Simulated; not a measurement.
**Al/BaSnO3/FeCo: conductance against the thickness of the layer**

How fast does the current through Al/BaSnO3/FeCo fall with each added layer? The lower electrode is Al fcc(001) sqrt2 x sqrt2, the upper one FeCo B2(001) sqrt2 x sqrt2; the barrier is BaSnO3 perovskite(001) (SnO2 and BaO faces). In the first transport cell, after relaxation, the nearest pair of electrode and barrier is Al–O at 1.86 Å, along the normal, at the lower face and Co–O at 2.91 Å, along the normal, at the upper one. A cell of one octahedron a layer forbids their tilts. All share a net of side 4.19 Å, which strains the lower electrode by +3.7 %, the upper one by +4.3 % and the barrier by +0.0 %, against typed lattice constants near PBE's. The first steps treat the bulk electrodes alone.

Method: PBE DFT, plane waves, PAW files, in the first sound run; inputs show where later runs differ.

This is a report of a sequence of runs, with most program output left out.

## 1. Starting point

It takes space group I4/mmm (No. 139, tetragonal). Conventional cell: a = 2.963 Å, b = 2.963 Å, c = 3.935 Å, α = 90.00°, β = 90.00°, γ = 90.00°. Al has 12 Al at 2.87 to 2.96 Å nearest.

## 2. The strained electrode, electrode Al fcc(001) sqrt2 x sqrt2, k-mesh 8×8×8

The electrode is held to the junction's net and relaxed along the normal; its spacing is used for the ideal lead layers.

input.yaml

```yaml
crystal:
  lattice:
    - [4.19, 0.0, 0.0]
    - [0.0, 4.19, 0.0]
    - [0.0, 0.0, 3.935]
  atoms:
    - { symbol: Al, position: [0.0, 0.0, 0.0] }
    - { symbol: Al, position: [0.5, 0.5, 0.0] }
    - { symbol: Al, position: [0.5, 0.0, 0.5] }
    - { symbol: Al, position: [0.0, 0.5, 0.5] }
kpoints:
  mp_grid: { grid: [8, 8, 8] }
scf:
  occupations: { method: fermi_dirac, width: 0.1 }
  max_iter: 150
hamiltonian:
  xc: pbe
relax:
  f_tol: 0.01
  max_steps: 40
  cell: { fix: [a, b, angles] }
```

Started as:

```console
$ dft run input.yaml --threads 8 --pin off --max-ram 40960MiB --backend cuda --events-out ev --progress --plain --runs-dir out
```

The job ended after 1.9 s (1 × NVIDIA GB200 with 8 threads of Arm Neoverse V2, shared host; peak memory 1.1 GiB).

Relaxation path:

```
step  energy less that of the first step (eV)  largest force component (eV/Å)  pressure (GPa)  volume (Å³)
   1                                   0.0000                          0.0000           -2.90        69.08
   2                                  -0.0001                          0.0000           -2.79        68.98
  3*                                  -0.0001                          0.0000           -2.79        68.98
```

Relaxation steps marked * repeat the geometry before them on a plane-wave basis chosen anew for their cell, so energy and pressure can jump there.

The run keeps the 64 symmetry operations that it works with, so distortions that break them were not tested.

| cell as run | before | after | change |
| --- | --- | --- | --- |
| a (Å) | 4.190 | 4.190 | +0.0 % |
| b (Å) | 4.190 | 4.190 | +0.0 % |
| c (Å) | 3.935 | 3.929 | -0.2 % |
| volume (Å³/atom) | 17.27 | 17.24 | -0.2 % |

This step gave:

```
free energy  : -2149.9808 eV
Fermi energy : 7.483 eV
pressure     : -2.791 GPa
```

The cell shrank by 0.2 % in volume.

## 3. The strained electrode, electrode FeCo B2(001) sqrt2 x sqrt2, k-mesh 8×8×11

System of this step: FeCo. It takes space group P4/mmm (No. 123, tetragonal). Conventional cell: a = 2.963 Å, b = 2.963 Å, c = 2.754 Å, α = 90.00°, β = 90.00°, γ = 90.00°. Nearest to Fe lie 8 Co at 2.51 Å and 2 Fe at 2.75 Å. Nearest to Co lie 8 Fe at 2.51 Å and 2 Co at 2.75 Å. Farther neighbours are not listed.

input.yaml, the sections that differ from step 2:

```yaml
crystal:
  lattice:
    - [4.19, 0.0, 0.0]
    - [0.0, 4.19, 0.0]
    - [0.0, 0.0, 2.7540558108]
  atoms:
    - { symbol: Fe, position: [0.0, 0.0, 0.0], spin: 2.4 }
    - { symbol: Fe, position: [0.5, 0.5, 0.0], spin: 2.4 }
    - { symbol: Co, position: [0.5, 0.0, 0.5], spin: 1.7 }
    - { symbol: Co, position: [0.0, 0.5, 0.5], spin: 1.7 }
magnetization:
  spin_polarized: true
kpoints:
  mp_grid: { grid: [8, 8, 11] }
# scf, hamiltonian, relax: as in step 2
```

It took 6 s on 1 × NVIDIA GB200 with 8 threads; peak memory 1.1 GiB.

Step by step:

```
step  energy less that of the first step (eV)  largest force component (eV/Å)  pressure (GPa)  volume (Å³)
   1                                   0.0000                          0.0000           -8.33        48.35
   2                                  -0.0042                          0.0000           -7.21        48.03
   3                                  -0.0048                          0.0000           -6.60        47.85
   4                                  -0.0044                          0.0000           -6.60        47.85
```

The log counts 1 steps on a newly chosen plane-wave basis, not all of them marked here; energy and pressure can jump at such steps.

Forces are held to the 32 operations that the run works with; a distortion that breaks them can't arise in this run.

```csv
cell as run,before,after,change
a (Å),4.190,4.190,+0.0 %
b (Å),4.190,4.190,+0.0 %
c (Å),2.754,2.726,-1.0 %
volume (Å³/atom),12.09,11.96,-1.0 %
```

Final coordinates:

```xyz
4
Lattice="4.1900 0.0000 0.0000 0.0000 4.1900 0.0000 0.0000 0.0000 2.7256" Properties=species:S:1:pos:R:3 pbc="T T T"
Fe    0.0000    0.0000    0.0000
Fe    2.0950    2.0950    0.0000
Co    2.0950    0.0000    1.3628
Co    0.0000    2.0950    1.3628
```

This step gave:

```yaml
free_energy: -19213.4664 eV
fermi_energy: 17.45 eV
total_moment: 9.056 μB
absolute_moment: 9.638 μB
pressure: -6.603 GPa
```

## 4. Relaxing the interfaces

System of this step: Al/BaSnO3/FeCo. The cell holds 26 atoms: 8 Al, 6 O, 2 Sn, 2 Ba, 4 Co and 4 Fe. Its edges and angles: a = 4.190 Å, b = 4.190 Å, c = 37.699 Å, α = 90.0°, β = 90.0°, γ = 90.0°. Vacuum lies along c.

The starting distances are typed guesses, too rough for a quantity that is exponential in distance. A short slab in vacuum serves: only the barrier and the layers next to it are taken over, and later cells can add or drop layers in the barrier's middle. The dipole correction removes the field that unlike faces would set up across the vacuum.

input.yaml

```yaml
crystal:
  lattice:
    - [4.19, 0.0, 0.0]
    - [0.0, 4.19, 0.0]
    - [0.0, 0.0, 37.6985837162]
  atoms:
    - { symbol: Al, position: [0.5, 0.0, 0.2122095636] }
    - { symbol: Al, position: [0.0, 0.5, 0.2122095636] }
    - { symbol: Al, position: [0.0, 0.0, 0.2643998532] }
    - { symbol: Al, position: [0.5, 0.5, 0.2643998532] }
    - { symbol: Al, position: [0.5, 0.0, 0.3165901427] }
    - { symbol: Al, position: [0.0, 0.5, 0.3165901427] }
    - { symbol: Al, position: [0.0, 0.0, 0.3687804323] }
    - { symbol: Al, position: [0.5, 0.5, 0.3687804323] }
[... 14 atom lines left out ...]
    - { symbol: Co, position: [0.0, 0.5, 0.751263125], spin: 1.7 }
    - { symbol: Co, position: [0.5, 0.0, 0.751263125], spin: 1.7 }
    - { symbol: Fe, position: [0.5, 0.5, 0.7877904364], spin: 2.4 }
    - { symbol: Fe, position: [0.0, 0.0, 0.7877904364], spin: 2.4 }
magnetization:
  spin_polarized: true
kpoints:
  mp_grid: { grid: [6, 6, 1] }
scf:
  occupations: { method: fermi_dirac, width: 0.1 }
  max_iter: 150
hamiltonian:
  xc: pbe
efield:
  axis: 3
  dipole_correction: true
relax:
  f_tol: 0.04
  max_steps: 60
output:
  forces: true
```

Run time: 16 s. Hardware: 1 × NVIDIA GB200 with 8 threads; peak memory 1.5 GiB.

Relaxation path:

```csv
step,energy less that of the first step (eV),largest force component (eV/Å)
1,0.0000,1.7290
2,-0.4778,0.8244
3,-0.7988,0.3700
4,-0.8461,0.3147
5,-0.8705,0.1839
6,-0.8801,0.0653
7,-0.8818,0.0317
```

Forces are held to the 8 operations that the run works with; a distortion that breaks them can't arise in this run.

The atoms that moved most (Å):

```csv
atom,dx,dy,dz,length
Fe25,0.000,0.000,-0.504,0.504
Fe26,0.000,0.000,-0.504,0.504
Fe21,0.000,0.000,-0.453,0.453
Fe22,0.000,0.000,-0.453,0.453
Ba13,0.000,0.000,0.396,0.396
Sn16,0.000,0.000,0.345,0.345
Co23,0.000,0.000,-0.339,0.339
Ba18,0.000,0.000,0.333,0.333
```

Numbers from this step:

```yaml
free_energy: -70078.8656 eV
fermi_energy: 5.131 eV
total_moment: 18.61 μB
absolute_moment: 19.79 μB
work_function_upper_face: 3.958 eV
work_function_lower_face: 4.248 eV
dipole_moment: 0.02811 e·Å
dipole_field: 0.007687 V/Å
```

The largest force component on a free atom ends at 0.032 eV/Å. The work functions of the outer faces are 4.25 and 3.96 eV.

## 5. T(E) of the junction

This step: PBE DFT, plane waves, PAW files; ballistic transmission by layer matching between semi-infinite leads.

System of this step: Al/BaSnO3/FeCo. The cell holds 58 atoms: 22 Al, 6 O, 2 Sn, 2 Ba, 14 Co and 12 Fe. Cell: a = 4.190 Å, b = 4.190 Å, c = 61.078 Å, α = 90.0°, β = 90.0°, γ = 90.0°. Regions: left electrode, 22 atoms (22 Al); barrier, 10 atoms (6 O, 2 Sn and 2 Ba); right electrode, 26 atoms (14 Co and 12 Fe). Vacuum lies along c.

The relaxed core is set between ideal electrode layers (this cell holds 4 atomic planes between the electrodes; where that differs from the relaxed slab, whole periods were copied in or cut out without a new relaxation), which the solver continues as semi-infinite leads. A wide energy window on a coarse mesh (8×8) shows where the Fermi level lies against the barrier's bands; the projected density of states shows how far the metals' states reach in.

input.yaml

```yaml
crystal:
  lattice:
    - [4.19, 0.0, 0.0]
    - [0.0, 4.19, 0.0]
    - [0.0, 0.0, 61.0781602291]
  atoms:
    - { symbol: Al, position: [0.0, 0.0, 0.1146072503] }
    - { symbol: Al, position: [0.5, 0.5, 0.1146072503] }
    - { symbol: Al, position: [0.5, 0.0, 0.1467702879] }
    - { symbol: Al, position: [0.0, 0.5, 0.1467702879] }
    - { symbol: Al, position: [0.0, 0.0, 0.1789333254] }
    - { symbol: Al, position: [0.5, 0.5, 0.1789333254] }
    - { symbol: Al, position: [0.5, 0.0, 0.2110963629] }
    - { symbol: Al, position: [0.0, 0.5, 0.2110963629] }
[... 46 atom lines left out ...]
    - { symbol: Fe, position: [0.5, 0.5, 0.8630802075], spin: 2.4 }
    - { symbol: Fe, position: [0.0, 0.0, 0.8630802075], spin: 2.4 }
    - { symbol: Co, position: [0.0, 0.5, 0.8853927497], spin: 1.7 }
    - { symbol: Co, position: [0.5, 0.0, 0.8853927497], spin: 1.7 }
magnetization:
  spin_polarized: true
kpoints:
  mp_grid: { grid: [6, 6, 1] }
scf:
  occupations: { method: fermi_dirac, width: 0.1 }
  max_iter: 150
hamiltonian:
  xc: pbe
output:
  transmission:
    kmesh: [8, 8]
    e_range: [-2, 3]
    de: 0.1
    leads: [[8, 10], [44, 48]]
  dos: { projected: true, e_range: [-6, 5], de: 0.05 }
  write_potential: true
  write_density: true
  volumetric_format: npy
  elf: true
```

It took 52 s on 1 × NVIDIA GB200 with 8 threads; peak memory 5.8 GiB; 5.3 min of CPU time.

This step gave:

- free energy: -164709.8223 eV
- Fermi energy: 8.497 eV
- total moment: 57.69 μB
- absolute moment: 61.47 μB
- level to which the leads are filled: 0 eV from the Fermi level
- transmission at the Fermi level, spin up: 0.01405
- transmission at the Fermi level, spin down: 0.03937
- potential step in the lower lead: 27.9 meV
- potential step in the upper lead: 13.7 meV

Each spin. Table of transmission, zone mean by energy, zero at the Fermi level:

```
energy (eV)  transmission, up  transmission, down
      -2.00            0.0118              7.3e-4
      -1.80           0.00814              9.1e-4
      -1.50           0.00677              6.0e-4
      -1.30           0.00478             0.00115
      -1.00           0.00450             0.00202
      -0.80           0.00169             0.00129
      -0.60            0.0145              6.3e-4
      -0.30            0.0133              3.5e-4
      -0.10           0.00531              1.4e-4
       0.00            0.0140              0.0394
       0.10            0.0570              0.0209
       0.40             0.119               0.187
       0.60             0.135               0.193
       0.90             0.115               0.137
       1.10             0.168               0.200
       1.20             0.176               0.149
       1.30             0.176              0.0760
       1.60             0.134              0.0886
       1.80             0.174               0.133
       2.00             0.120              0.0391
       2.30             0.132              0.0391
       2.50             0.169               0.107
       2.60             0.242               0.232
       2.80             0.189               0.273
       3.00             0.320               0.415
```

Each spin. Open channels, zone mean against energy, zero at the Fermi level:

| energy (eV) | lower lead, up | upper lead, up | lower lead, down | upper lead, down |
| --- | --- | --- | --- | --- |
| -2.00 | 3.25 | 6.17 | 3.25 | 3.66 |
| -1.80 | 3.31 | 5.84 | 3.31 | 4.83 |
| -1.60 | 3.19 | 5.92 | 3.19 | 5.48 |
| -1.40 | 3.38 | 5.19 | 3.38 | 5.64 |
| -1.20 | 3.38 | 4.47 | 3.38 | 4.52 |
| -1.00 | 3.06 | 4.38 | 3.06 | 3.48 |
| -0.80 | 3 | 2.94 | 3 | 2.08 |
| -0.60 | 3.20 | 2.14 | 3.20 | 1.81 |
| -0.40 | 3.33 | 2.23 | 3.33 | 0.922 |
| -0.20 | 3.58 | 2.22 | 3.58 | 1.02 |
| 0.00 | 3.48 | 2.11 | 3.48 | 2.11 |
| 0.20 | 3.36 | 2.48 | 3.36 | 4.02 |
| 0.40 | 3.23 | 2.61 | 3.23 | 4.97 |
| 0.60 | 3.89 | 2.61 | 3.89 | 5.31 |
| 0.80 | 3.83 | 2.67 | 3.83 | 5.61 |
| 1.00 | 3.70 | 2.67 | 3.70 | 5.06 |
| 1.20 | 3.70 | 2.61 | 3.70 | 4.14 |
| 1.40 | 3.89 | 2.42 | 3.89 | 5.14 |
| 1.60 | 4.14 | 2.61 | 4.14 | 3.97 |
| 1.80 | 4.20 | 2.61 | 4.20 | 1.75 |
| 2.00 | 4.14 | 2.61 | 4.14 | 1.66 |
| 2.20 | 4.08 | 2.67 | 4.08 | 1.97 |
| 2.40 | 4.08 | 2.80 | 4.08 | 1.97 |
| 2.60 | 4.45 | 2.23 | 4.45 | 2.53 |
| 2.80 | 4.58 | 2.30 | 4.58 | 2.48 |
| 3.00 | 4.77 | 2.30 | 4.77 | 2.42 |

Transmission over k1 and k2. At 0.0000 eV from the Fermi level, spin up.

log10 of the mean of each cell. Values, 8 rows by 8 columns:
```
-3.0 -2.8 -2.1 -4.2 -4.2 -4.2 -2.1 -2.8
-4.0 -2.1 -3.7 -2.9 -2.3 -2.9 -3.7 -2.1
-5.4 -4.2 -2.9 -2.0 -0.9 -2.0 -2.9 -4.2
-6.1 -4.2 -2.3 -0.9 -0.7 -0.9 -2.3 -4.2
-5.4 -4.2 -2.9 -2.0 -0.9 -2.0 -2.9 -4.2
-4.0 -2.1 -3.7 -2.9 -2.3 -2.9 -3.7 -2.1
-3.0 -2.8 -2.1 -4.2 -4.2 -4.2 -2.1 -2.8
-2.6 -3.0 -4.0 -5.4 -6.1 -5.4 -4.0 -3.0
```
Columns: k1 (b1) from -0.5 to 0.375; rows upwards: k2 (b2) from -0.5 to 0.375.

Transmission over k1 and k2. At 0.0000 eV from the Fermi level, spin dn; zeros and values more than six decades under the largest are shown at that floor.

log10 of the mean of each cell; the least values stand at a floor. Values, 8 rows by 8 columns:
```
-3.3 -4.2 -3.7 -4.7 -4.1 -4.7 -3.7 -4.2
-4.8 -3.7 -6.2 -6.2 -5.7 -6.2 -6.2 -3.7
-5.3 -4.7 -6.2 -0.2 -5.2 -0.2 -6.2 -4.7
-6.2 -4.1 -5.7 -5.2 -5.4 -5.2 -5.7 -4.1
-5.3 -4.7 -6.2 -0.2 -5.2 -0.2 -6.2 -4.7
-4.8 -3.7 -6.2 -6.2 -5.7 -6.2 -6.2 -3.7
-3.3 -4.2 -3.7 -4.7 -4.1 -4.7 -3.7 -4.2
-2.4 -3.3 -4.8 -5.3 -6.2 -5.3 -4.8 -3.3
```
Columns: k1 (b1) from -0.5 to 0.375; rows upwards: k2 (b2) from -0.5 to 0.375.

Projected DOS an atom over height of the atomic layer and energy from the Fermi level. Layers: Al2 Al2 Al2 Al2 Al2 Al2 Al2 Al2 Al2 Al2 Al2 SnO2 BaO SnO2 BaO Co2 Fe2 Co2 Fe2 Co2 Fe2 Co2 Fe2 Co2 Fe2 Co2 Fe2 Co2; projections on atoms miss part of the total, and the computed bands can run out at the top of the range; a column is the mean of 2 neighbouring layers, the last of those left over.

Ten even steps from '_' (0.01 states/eV) to '@' (3.36 states/eV), each cell a mean:
```
............________________
..........__________________
............________________
..........__________________
..........__________________
............________________
..........______::........::
..........____..============
..........____..========++++
..........____..::::----::::
..____________::::........==
..........____----::::::::==
......__..____==****++++++##
..........____==%%@@@@@@@@@@
______________==++++****++**
..........__..++====----====
__......____----==++++++====
..________..==..==========--
____..__....--..--::::::::..
__..____....____::::::::::..
__________....____........__
__________..________________
```
Columns: height of the atomic layer (Å) from 7.98 to 53.4 (not evenly spaced); rows upwards: energy from the Fermi level (eV) from -6 to 5.

At the Fermi level the transmission is 0.014 (up) and 0.039 (down), as a zone mean for one spin on this coarse mesh. At the Fermi level the layers of this cell's barrier hold from 0.017 to 0.14 states an eV and atom. In the worse lead the potential repeats within 28 meV, which the program flags as too much for a lead, so G carries that doubt.

(Continued in part 2 of 3.)

[Logs are printed without paths, hosts, clocks, repeated set-up lines and the standing remarks that a program may print on its own settings, such as how far it seeks lower states.]

[Hosts, paths, dates, database ids (printed as entryN), source tags and the programs' standing remarks are cut or masked in the printed files.]
